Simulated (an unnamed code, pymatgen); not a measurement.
**Sc2Ag3: calculated diffraction lines**

```cif
data_sample
_cell_length_a 4.56875
_cell_length_b 4.56875
_cell_length_c 5.77075
_cell_angle_alpha 90.0000
_cell_angle_beta 90.0000
_cell_angle_gamma 120.0000
_space_group_name_H-M_alt 'P-3m1'
_space_group_IT_number 164
loop_
_space_group_symop_operation_xyz
  'x,y,z'
  '-x,-y,-z'
  '-y,x-y,z'
  'y,-x+y,-z'
  '-x+y,-x,z'
  'x-y,x,-z'
  'y,x,-z'
  '-y,-x,z'
  'x-y,-y,-z'
  '-x+y,y,z'
  '-x,-x+y,-z'
  'x,x-y,z'
loop_
_atom_site_label
_atom_site_type_symbol
_atom_site_fract_x
_atom_site_fract_y
_atom_site_fract_z
_atom_site_occupancy
  Ag1 Ag 0.000000 0.000000 0.000000 1
  Ag2 Ag 0.333333 0.666667 0.17662 1
  Sc1 Sc 0.333333 0.666667 0.68173 1
```

A made-up structure: cell and coordinates come from a PBEsol relaxation of a made-up starting structure.

Q: Which lines appear with Cr Kα (mean) X-rays, λ = 2.291 Å between 0° and 90°, and how strong are they (lines of intensity 2 or more; no thermal factor)?

```tsv
2θ (°)	d (Å)	I	hkl
22.899	5.7707	63.5	001
33.658	3.9567	5.4	100
41.100	3.2633	52.4	011
46.782	2.8854	2.4	002
58.859	2.3313	100.0	012
60.192	2.2844	95.2	110
65.273	2.1240	25.8	111
75.484	1.8714	9.9	201
79.521	1.7910	3.2	112
82.928	1.7300	14.8	103
89.184	1.6316	34.5	202
```

The strongest lines are 012 at 58.86°, 110 at 60.19° and 001 at 22.90°. Calculated with pymatgen: kinematic powder X-ray diffraction, neutral independent atoms without anomalous dispersion, Lorentz-polarisation factor of an unpolarised beam without monochromator. In this Laue class inequivalent planes fall at the same angle; a line is named by one strong member, which may differ between radiations.

Q: Which lines appear with neutrons of λ = 2.0775 Å between 0° and 110°, and how strong are they (lines of intensity 2 or more; isotropic B of 1.12 Å² (Ag) and 1.57 Å² (Sc))?

```
 2θ (°)   d (Å)      I  hkl
 30.441  3.9567   24.3  100
 37.122  3.2633   37.6  101
 42.201  2.8854    8.5  002
 52.919  2.3313  100.0  012
 54.094  2.2844   96.0  110
 63.345  1.9783    5.9  200
 65.368  1.9236    3.9  003
 67.430  1.8714   11.9  021
 70.898  1.7910   19.4  112
 79.082  1.6316   49.8  202
 87.990  1.4955    6.9  210
 89.814  1.4714   13.7  113
 91.704  1.4477   14.4  211
100.060  1.3554   42.5  104
102.952  1.3277   71.5  122
103.923  1.3189   35.5  300
```

The strongest lines are 012 at 52.92°, 110 at 54.09° and 122 at 102.95°. Calculated with pymatgen: kinematic powder neutron diffraction, constant wavelength, bound coherent scattering lengths of natural elements, Lorentz factor 1/(sin² θ cos θ), nuclear scattering alone. In this Laue class inequivalent planes fall at the same angle; a line is named by one strong member, which may differ between radiations.

Intensity goes as |F|² × multiplicity × Lorentz factor, with F = Σ b exp(−B s²) × Σ exp 2πi(hx + ky + lz) over the elements, s = sin θ/λ (b in fm):

| hkl | s (Å⁻¹) | Ag: b·T × phase sum | Sc: b·T × phase sum | abs F | m | L | I |
| --- | --- | --- | --- | --- | --- | --- | --- |
| 012 | 0.214 | 5.62 × (2.98) | 11.43 × (1.96) | 39.2 | 6 | 5.6 | 100.0 |
| 200 | 0.253 | 5.51 × (0.00) | 11.12 × (-1.00) | 11.1 | 6 | 4.3 | 6.1 |
| 110 | 0.219 | 5.61 × (3.00) | 11.40 × (2.00) | 39.6 | 6 | 5.4 | 98.4 |

For 012, |F| is 99 % of what all atoms in phase would give; for 200 it is 29 %.

Scattering powers: Ag Z = 47, b = 5.922 fm and Sc Z = 21, b = 12.29 fm.

What the underlying runs cost (Sc2Ag3), all on 4 threads of Arm Neoverse V1, shared host:

| program | run | level | atoms | k-mesh | cutoff | wall time |
| --- | --- | --- | --- | --- | --- | --- |
| pymatgen | X-ray powder pattern | – | – | – | – | 1.5 s |
| pymatgen | neutron powder pattern | – | – | – | – | 1.4 s |
| unnamed code | cell relaxation | PBEsol | 5 | 7×7×5 | 420 eV | 16 s |

[Logs are printed without paths, hosts, clocks, repeated set-up lines and the standing remarks that a program may print on its own settings, such as how far it seeks lower states.]

[A formula made up here can match a known compound.]
